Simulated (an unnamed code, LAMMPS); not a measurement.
# Molecular dynamics of liquid Na2CO3 at 1100 K (108 atoms), part 2 of 3

Aim: follow liquid Na2CO3 at 1100 K (108 atoms) for a short time with forces from DFT, then look at structure and electrons in the last frame.

unnamed code; Kohn-Sham DFT, PBE, PAW (set soft_2), plane waves.

The cell: 18 C, 54 O and 36 Na. The network of bonds at the start is that of the classical potential that made the cell. The Brillouin zone is sampled at Γ only, in a cell whose shortest periodic width is 12 Å.

So far. Step 3 (Single point at the start): Neighbours are counted within 3.09 Å (O-Na), 1.73 Å (O-C).

### Step 4. Dynamics at 1100 K

A Nosé–Hoover thermostat steers the temperature while disturbing the dynamics little. The time step is 1.0 fs.

input.yaml

```yaml
crystal:
  lattice:
    - [11.6842, 0.0, 0.0]
    - [0.0, 11.6842, 0.0]
    - [0.0, 0.0, 11.6842]
  atoms:
    [... the 108 atom lines of step 3 ...]
kpoints:
  mp_grid: { grid: [1, 1, 1] }
hamiltonian:
  xc: pbe
scf:
  occupations: { method: fermi_dirac, width: 0.095 }
output:
  forces: true
md:
  timestep: 1.0
  n_steps: 176
  ensemble: nvt_nose_hoover
  temperature: 1100
  initial_velocities: maxwell_boltzmann
  seed: 2436
```

The run is started by

```
$ dft run input.yaml --threads 4 --pin off --max-ram 8192MiB --backend cpu --events-out ev --progress --plain --runs-dir out
```

Numbers of over 12 decimals in the logs are rounded to 6 here.

The program printed:

```text
Warning: md: disabling space-group detection — thermal motion breaks the input geometry's symmetry, so no spatial operation reduces the k-mesh or symmetrises the density; time reversal is kept, so that k and −k are solved as one point where they differ and the mesh holds both, and exact exchange and, on two spinor components, a DFT+U term hold to it where the run has them: [...]
[...]
Crystal: 108 atoms, lattice volume = 1595.133 Å³
Basis set: ecut = 420 eV, 31343 PW (Γ), exchange–correlation on 160×160×160 points (8 copies of the dense FFT grid, shifted against one another)
Bands: 468, of which v1, the nominal top of the filled ones, is band 360 counted from 1 (359 counted from 0)
Symmetry: 1 space group operations
k-points: 1
[...]
SCF iter   1: F=—  HF=-88693.822737 eV  |F-HF|=—  |Δ(HF+E_count)|=         —  Δρ=3.27e-3  dr2=3.26e-1  ethr=1.77e-3  ⟨swp⟩=5.0  Hψ=1765  notcnv=0  defer=79
[...]
SCF iter  10: F=-88693.779309 eV  HF=-88693.779309 eV  |F-HF|=2.29e-8  |Δ(HF+E_count)|=   2.63e-7  Δρ=2.63e-6  dr2=9.97e-8  ethr=1.39e-11  ⟨swp⟩=4.0  Hψ=1354  notcnv=0
SCF 1 converged in 10 iterations: F = -88693.779309 eV  dr2 = 9.97e-8
[...]
md step     0: t =     0.00 fs  T =  1100.0 K  F+E_penalty+E_count = -88693.77930913 eV  E_kin = 15.213902 eV  conserved = -88678.56540725 eV  (10 SCF iters)
[... from here on, the SCF cycles and remarks between the steps are left out ...]
md step     1: t =     1.00 fs  T =  1163.8 K  F+E_penalty+E_count = -88694.67874002 eV  E_kin = 16.096403 eV  conserved = -88678.58231351 eV  (9 SCF iters)
md step     2: t =     2.00 fs  T =  1266.1 K  F+E_penalty+E_count = -88696.11217872 eV  E_kin = 17.510987 eV  conserved = -88678.60093064 eV  (9 SCF iters)
md step     3: t =     3.00 fs  T =  1385.4 K  F+E_penalty+E_count = -88697.77682360 eV  E_kin = 19.160702 eV  conserved = -88678.61503626 eV  (9 SCF iters)
md step     4: t =     4.00 fs  T =  1503.8 K  F+E_penalty+E_count = -88699.42556245 eV  E_kin = 20.798526 eV  conserved = -88678.62401162 eV  (9 SCF iters)
md step     5: t =     5.00 fs  T =  1608.5 K  F+E_penalty+E_count = -88700.88380792 eV  E_kin = 22.246968 eV  conserved = -88678.63015084 eV  (7 SCF iters)
md step     6: t =     6.00 fs  T =  1690.0 K  F+E_penalty+E_count = -88702.02189065 eV  E_kin = 23.374349 eV  conserved = -88678.63487115 eV  (5 SCF iters)
md step     7: t =     7.00 fs  T =  1740.8 K  F+E_penalty+E_count = -88702.73626844 eV  E_kin = 24.077179 eV  conserved = -88678.63766921 eV  (5 SCF iters)
md step     8: t =     8.00 fs  T =  1755.9 K  F+E_penalty+E_count = -88702.95672611 eV  E_kin = 24.286158 eV  conserved = -88678.63743194 eV  (5 SCF iters)
md step     9: t =     9.00 fs  T =  1733.9 K  F+E_penalty+E_count = -88702.66282278 eV  E_kin = 23.981410 eV  conserved = -88678.63372306 eV  (5 SCF iters)
md step    10: t =    10.00 fs  T =  1677.4 K  F+E_penalty+E_count = -88701.89127371 eV  E_kin = 23.199712 eV  conserved = -88678.62693891 eV  (10 SCF iters)
md step    11: t =    11.00 fs  T =  1592.8 K  F+E_penalty+E_count = -88700.73072009 eV  E_kin = 22.029582 eV  conserved = -88678.61791233 eV  (5 SCF iters)
md step    12: t =    12.00 fs  T =  1489.3 K  F+E_penalty+E_count = -88699.30892341 eV  E_kin = 20.598596 eV  conserved = -88678.60765118 eV  (4 SCF iters)
md step    13: t =    13.00 fs  T =  1377.9 K  F+E_penalty+E_count = -88697.77670392 eV  E_kin = 19.057287 eV  conserved = -88678.59722634 eV  (4 SCF iters)
md step    14: t =    14.00 fs  T =  1269.7 K  F+E_penalty+E_count = -88696.29052576 eV  E_kin = 17.561671 eV  conserved = -88678.58769645 eV  (4 SCF iters)
md step    15: t =    15.00 fs  T =  1175.4 K  F+E_penalty+E_count = -88694.99529129 eV  E_kin = 16.256082 eV  conserved = -88678.57998605 eV  (5 SCF iters)
md step    16: t =    16.00 fs  T =  1103.2 K  F+E_penalty+E_count = -88694.00933610 eV  E_kin = 15.258263 eV  conserved = -88678.57477062 eV  (4 SCF iters)
md step    17: t =    17.00 fs  T =  1059.1 K  F+E_penalty+E_count = -88693.41329456 eV  E_kin = 14.648292 eV  conserved = -88678.57245710 eV  (4 SCF iters)
md step    18: t =    18.00 fs  T =  1045.6 K  F+E_penalty+E_count = -88693.24353408 eV  E_kin = 14.462069 eV  conserved = -88678.57319050 eV  (5 SCF iters)
md step    19: t =    19.00 fs  T =  1062.1 K  F+E_penalty+E_count = -88693.49002597 eV  E_kin = 14.689247 eV  conserved = -88678.57687112 eV  (5 SCF iters)
md step    20: t =    20.00 fs  T =  1104.4 K  F+E_penalty+E_count = -88694.09843648 eV  E_kin = 15.275412 eV  conserved = -88678.58312446 eV  (10 SCF iters)
md step    21: t =    21.00 fs  T =  1166.2 K  F+E_penalty+E_count = -88694.97702543 eV  E_kin = 16.129152 eV  conserved = -88678.59117452 eV  (5 SCF iters)
md step    22: t =    22.00 fs  T =  1238.9 K  F+E_penalty+E_count = -88696.00993637 eV  E_kin = 17.135504 eV  conserved = -88678.59971461 eV  (4 SCF iters)
md step    23: t =    23.00 fs  T =  1314.2 K  F+E_penalty+E_count = -88697.07831565 eV  E_kin = 18.177045 eV  conserved = -88678.60695424 eV  (5 SCF iters)
[...]
md step   169: t =   169.00 fs  T =  1159.3 K  F+E_penalty+E_count = -88700.52809878 eV  E_kin = 16.034093 eV  conserved = -88678.61898810 eV  (5 SCF iters)
md step   170: t =   170.00 fs  T =  1206.8 K  F+E_penalty+E_count = -88701.21020871 eV  E_kin = 16.690373 eV  conserved = -88678.62216415 eV  (9 SCF iters)
md step   171: t =   171.00 fs  T =  1255.4 K  F+E_penalty+E_count = -88701.91203160 eV  E_kin = 17.363565 eV  conserved = -88678.62703569 eV  (5 SCF iters)
md step   172: t =   172.00 fs  T =  1298.9 K  F+E_penalty+E_count = -88702.54519136 eV  E_kin = 17.964427 eV  conserved = -88678.63433673 eV  (5 SCF iters)
md step   173: t =   173.00 fs  T =  1329.0 K  F+E_penalty+E_count = -88702.99271626 eV  E_kin = 18.380814 eV  conserved = -88678.63926024 eV  (5 SCF iters)
md step   174: t =   174.00 fs  T =  1340.4 K  F+E_penalty+E_count = -88703.17557633 eV  E_kin = 18.538562 eV  conserved = -88678.63713957 eV  (6 SCF iters)
md step   175: t =   175.00 fs  T =  1334.4 K  F+E_penalty+E_count = -88703.11437160 eV  E_kin = 18.456393 eV  conserved = -88678.63017133 eV  (5 SCF iters)
md step   176: t =   176.00 fs  T =  1317.0 K  F+E_penalty+E_count = -88702.89687017 eV  E_kin = 18.215427 eV  conserved = -88678.62532848 eV  (10 SCF iters)
SCF converged after 10 iterations
Free energy (F): -88702.896870 eV
[...]
Internal energy: -88702.896601 eV  (E = F + TS)
E sigma→0 (E₀):  -88702.896736 eV
Entropy (-TS):   -0.000269 eV (-0.002 meV/atom)
Fermi energy:    4.047244 eV
[...]
--- Forces (eV/Å), atoms counted from 1 ---
  atom   1  C     -0.72247106     1.18056883     4.80079472
  atom   2  O     -1.41670126    -1.92296824    -2.62550663
  atom   3  O      1.09549870     1.63993600    -0.30386624
  atom   4  O     -0.04455248    -0.00108987    -1.10812458
  atom   5  C      0.84914493    -2.76890975     1.33708673
  atom   6  O      1.25914403     1.51205344     0.49825273
  atom   7  O     -2.08720231     0.14107319    -1.92098995
  atom   8  O      0.72902094     0.50613684    -0.39044591
  atom   9  C     -1.09724270    -1.93010476    -1.25569024
  atom  10  O      0.51366416    -2.12991933     0.21114799
  atom  11  O     -0.18308203     2.10213593     2.36611611
  atom  12  O      1.07996272    -0.22620863    -0.30119358
  atom  13  C     -3.12911869    -2.87780382     3.52150486
  atom  14  O      1.21271616     1.31369624    -0.85053152
[...]
atom 107  Na    -0.23850753    -0.37414773     0.17467835
  atom 108  Na    -0.68463471    -0.21042571    -0.10665207
  max |Σ_I F_I| component: 2.56e-4 eV/Å
--- MD trajectory: 176 steps, t = 0.0 → 176.0 fs ---
  final state: T = 1317.0 K   F+E_penalty+E_count = -88702.89687017 eV   E_kin = 18.215427 eV
  conserved energy: peak-to-peak 8.987e-2 eV (8.321e-4 eV/atom) over 176.0 fs
```

Elapsed: 39 min, on 4 threads of Arm Neoverse V2, shared host; peak memory 2.4 GiB; 2.5 h of CPU time.

The program notes that it switched symmetry off.

The trajectory, sampled:

| time (fs) | T (K) | potential (meV/atom) | conserved (meV/atom) |
| --- | --- | --- | --- |
| 0.0 | 1100 | 0.0 | 0.00 |
| 12.0 | 1489 | -51.2 | -0.39 |
| 23.0 | 1314 | -30.5 | -0.38 |
| 35.0 | 1342 | -37.4 | -0.07 |
| 47.0 | 1305 | -38.4 | -0.25 |
| 59.0 | 1544 | -75.4 | -0.55 |
| 70.0 | 1327 | -53.7 | -0.35 |
| 82.0 | 1135 | -35.1 | -0.27 |
| 94.0 | 1436 | -78.7 | -0.68 |
| 106.0 | 1447 | -84.2 | -0.65 |
| 117.0 | 1079 | -40.5 | -0.29 |
| 129.0 | 1301 | -72.1 | -0.56 |
| 141.0 | 1137 | -54.0 | -0.51 |
| 153.0 | 1108 | -52.5 | -0.39 |
| 164.0 | 1128 | -57.5 | -0.46 |
| 176.0 | 1317 | -84.4 | -0.55 |

Mean square displacement from the first frame to the last: C 0.49 Å², O 0.92 Å², Na 0.99 Å².

The mean square displacement by time lag:

| time lag (fs) | C (Å²) | Na (Å²) | O (Å²) |
| --- | --- | --- | --- |
| 1.0 | 2.9e-4 | 1.2e-4 | 2.2e-4 |
| 4.0 | 0.00439 | 0.00189 | 0.00344 |
| 8.0 | 0.0153 | 0.00750 | 0.0129 |
| 11.0 | 0.0246 | 0.0141 | 0.0225 |
| 19.0 | 0.0418 | 0.0411 | 0.0519 |
| 22.0 | 0.0451 | 0.0544 | 0.0629 |
| 26.0 | 0.0494 | 0.0746 | 0.0780 |
| 30.0 | 0.0553 | 0.0974 | 0.0944 |
| 33.0 | 0.0609 | 0.116 | 0.108 |
| 37.0 | 0.0694 | 0.142 | 0.129 |
| 40.0 | 0.0764 | 0.163 | 0.147 |
| 48.0 | 0.103 | 0.222 | 0.199 |
| 51.0 | 0.117 | 0.245 | 0.219 |
| 55.0 | 0.137 | 0.276 | 0.246 |
| 59.0 | 0.157 | 0.308 | 0.273 |
| 62.0 | 0.169 | 0.332 | 0.293 |
| 66.0 | 0.181 | 0.363 | 0.321 |
| 69.0 | 0.188 | 0.387 | 0.343 |
| 77.0 | 0.207 | 0.448 | 0.401 |
| 80.0 | 0.217 | 0.470 | 0.422 |
| 84.0 | 0.232 | 0.499 | 0.446 |
| 88.0 | 0.248 | 0.528 | 0.469 |

Over the second half of 176 fs the temperature averages 1224 K with swings of 123 K r.m.s. The conserved energy stays within 0.83 meV/atom, peak to peak. From first frame to last Na has the largest mean square displacement, 0.99 Å² at the end; the farthest move is 2.13 Å. The count of bonds goes from 245 in the first frame to 240 in the last, by one set of cutoffs: 48 pairs passed out of them and 43 came within. The run spans 0.18 ps, too short for its means to be equilibrium values.

### Step 5. Local order late in the run

The g(r) is a mean over the second half; what follows it is taken at the last frame.

Bonds before and after, by the cutoffs listed below:

| pair | bonds before | bonds after | mean before (Å) | mean after (Å) | spread before (Å) | spread after (Å) |
| --- | --- | --- | --- | --- | --- | --- |
| O-Na | 191 | 186 | 2.534 | 2.520 | 0.254 | 0.262 |
| O-C | 54 | 54 | 1.266 | 1.319 | 0.049 | 0.060 |

Density 1.99 g/cm³, 14.77 Å³ an atom.

Mean of 14 frames. g(r), total and by pair (bins of 0.2 Å):

| r (Å) | total | O-O | O-Na | O-C | Na-Na | Na-C | C-C |
| --- | --- | --- | --- | --- | --- | --- | --- |
| 1.10 | 0.06 | 0.00 | 0.00 | 0.35 | 0.00 | 0.00 | 0.00 |
| 1.30 | 3.08 | 0.00 | 0.00 | 18.50 | 0.00 | 0.00 | 0.00 |
| 1.50 | 0.29 | 0.00 | 0.00 | 1.72 | 0.00 | 0.00 | 0.00 |
| 1.70 | 0.00 | 0.00 | 0.00 | 0.00 | 0.00 | 0.00 | 0.00 |
| 1.90 | 0.05 | 0.00 | 0.14 | 0.00 | 0.00 | 0.00 | 0.00 |
| 2.10 | 0.84 | 1.15 | 1.65 | 0.00 | 0.00 | 0.00 | 0.00 |
| 2.30 | 1.79 | 3.12 | 2.96 | 0.00 | 0.00 | 0.15 | 0.00 |
| 2.50 | 1.00 | 0.32 | 2.38 | 0.00 | 0.02 | 1.05 | 0.00 |
| 2.70 | 0.82 | 0.08 | 1.52 | 0.00 | 0.34 | 2.31 | 0.00 |
| 2.90 | 0.84 | 0.29 | 1.08 | 0.07 | 0.62 | 2.90 | 0.00 |
| 3.10 | 0.80 | 0.65 | 0.72 | 0.12 | 1.01 | 2.40 | 0.00 |
| 3.30 | 0.97 | 0.91 | 0.69 | 0.34 | 1.77 | 2.32 | 0.00 |
| 3.50 | 0.99 | 1.08 | 0.69 | 0.54 | 1.95 | 1.60 | 0.00 |
| 3.70 | 1.04 | 1.33 | 0.84 | 0.88 | 1.35 | 1.14 | 0.26 |
| 3.90 | 1.06 | 1.10 | 1.04 | 1.21 | 1.29 | 0.68 | 0.57 |
| 4.10 | 1.03 | 0.99 | 1.02 | 1.54 | 0.90 | 0.54 | 1.07 |
| 4.30 | 1.06 | 0.98 | 1.11 | 1.55 | 0.87 | 0.38 | 1.79 |
| 4.50 | 1.06 | 1.10 | 0.98 | 1.47 | 1.08 | 0.33 | 2.09 |
| 4.70 | 1.00 | 1.17 | 0.79 | 1.47 | 1.06 | 0.20 | 2.00 |
| 4.90 | 1.03 | 1.12 | 0.88 | 1.41 | 0.95 | 0.55 | 1.95 |
| 5.10 | 1.04 | 1.19 | 0.97 | 1.22 | 0.86 | 0.68 | 1.62 |
| 5.30 | 0.98 | 1.02 | 0.93 | 1.04 | 0.96 | 0.77 | 1.65 |
| 5.50 | 0.99 | 1.01 | 1.00 | 0.96 | 0.88 | 0.98 | 1.17 |
| 5.70 | 0.99 | 0.99 | 0.99 | 0.91 | 0.85 | 1.25 | 1.08 |

Bonds by pair of elements; cutoffs follow the first minimum of g(r), held within bounds set by covalent radii, and pairs that aren't listed don't count as bonded:

| pair A-B | cutoff (Å) | bonds | mean length (Å) | spread (Å) | shortest (Å) | B about A | A about B |
| --- | --- | --- | --- | --- | --- | --- | --- |
| O-Na | 3.09 | 186 | 2.52 | 0.262 | 1.97 | 3.44 | 5.17 |
| O-C | 1.73 | 54 | 1.32 | 0.06 | 1.14 | 1 | 3 |

How many atoms have how many bonded neighbours:

| element | mean | 2 | 3 | 4 | 5 | 6 | 7 |
| --- | --- | --- | --- | --- | --- | --- | --- |
| C | 3 | 0 | 18 | 0 | 0 | 0 | 0 |
| Na | 5.17 | 0 | 1 | 9 | 11 | 13 | 2 |
| O | 4.44 | 1 | 4 | 23 | 22 | 4 | 0 |

Bond angles, per cent of each kind in bins of 5°:

| angle (°) | O-Na-O | Na-O-Na | C-O-Na | O-C-O |
| --- | --- | --- | --- | --- |
| 45–50 | 3.2 | 0.0 | 0.5 | 0.0 |
| 50–55 | 4.7 | 0.0 | 0.0 | 0.0 |
| 55–60 | 2.5 | 0.0 | 0.0 | 0.0 |
| 60–65 | 0.5 | 0.0 | 1.1 | 0.0 |
| 65–70 | 2.2 | 2.0 | 1.1 | 0.0 |
| 70–75 | 3.0 | 4.5 | 4.8 | 0.0 |
| 75–80 | 4.2 | 8.2 | 5.9 | 0.0 |
| 80–85 | 7.9 | 11.0 | 5.4 | 0.0 |
| 85–90 | 7.4 | 15.9 | 13.4 | 0.0 |
| 90–95 | 7.2 | 6.5 | 6.5 | 0.0 |
| 95–100 | 7.7 | 5.3 | 10.2 | 0.0 |
| 100–105 | 5.5 | 8.2 | 5.9 | 0.0 |
| 105–110 | 6.9 | 6.5 | 5.4 | 1.8 |
| 110–115 | 4.5 | 3.3 | 5.9 | 14.8 |
| 115–120 | 4.5 | 1.2 | 3.2 | 37.0 |
| 120–125 | 4.7 | 3.7 | 3.2 | 31.5 |
| 125–130 | 4.0 | 2.9 | 4.3 | 13.0 |
| 130–135 | 4.0 | 4.1 | 5.4 | 1.8 |
| 135–140 | 3.2 | 2.9 | 2.7 | 0.0 |
| 140–145 | 1.7 | 2.0 | 3.2 | 0.0 |
| 145–150 | 3.2 | 2.9 | 4.3 | 0.0 |
| 150–155 | 3.2 | 1.6 | 2.7 | 0.0 |
| 155–160 | 1.2 | 2.5 | 1.6 | 0.0 |
| 160–165 | 1.5 | 1.6 | 2.1 | 0.0 |
| 165–170 | 0.7 | 0.8 | 1.1 | 0.0 |
| 170–175 | 0.7 | 2.0 | 0.0 | 0.0 |
| 175–180 | 0.0 | 0.4 | 0.0 | 0.0 |

Bond angles (no mean is given where the spread exceeds 20°):

| angle | count | mean (°) | spread (°) |
| --- | --- | --- | --- |
| O-Na-O | 404 | - | - |
| Na-O-Na | 245 | - | - |
| C-O-Na | 186 | - | - |
| O-C-O | 54 | 120 | 4.8 |

Bond length by coordination (bonds to H left out):

| element | coordination | atoms | mean bond length (Å) |
| --- | --- | --- | --- |
| Na | 3 | 1 | 2.40 |
| Na | 4 | 9 | 2.47 |
| Na | 5 | 11 | 2.52 |
| Na | 6 | 13 | 2.54 |
| Na | 7 | 2 | 2.56 |
| O | 2 | 1 | 2.04 |
| O | 3 | 4 | 1.98 |
| O | 4 | 23 | 2.18 |
| O | 5 | 22 | 2.30 |
| O | 6 | 4 | 2.42 |

For some of the pairs, g(r) has its first main peak near 2.2 Å (O-O), 2.4 Å (O-Na), 1.3 Å (O-C), 3.5 Å (Na-Na) and 2.8 Å (Na-C). By these cutoffs all C atoms have 3, 36 % of Na atoms have 6 and 43 % of O atoms have 4 bonded neighbours.

(Continued in part 3 of 3.)

[Logs are printed without paths, hosts, clocks, repeated set-up lines and the standing remarks that a program may print on its own settings, such as how far it seeks lower states.]

[Hosts, paths, dates, database ids (printed as entryN), source tags and the programs' standing remarks are cut or masked in the printed files.]
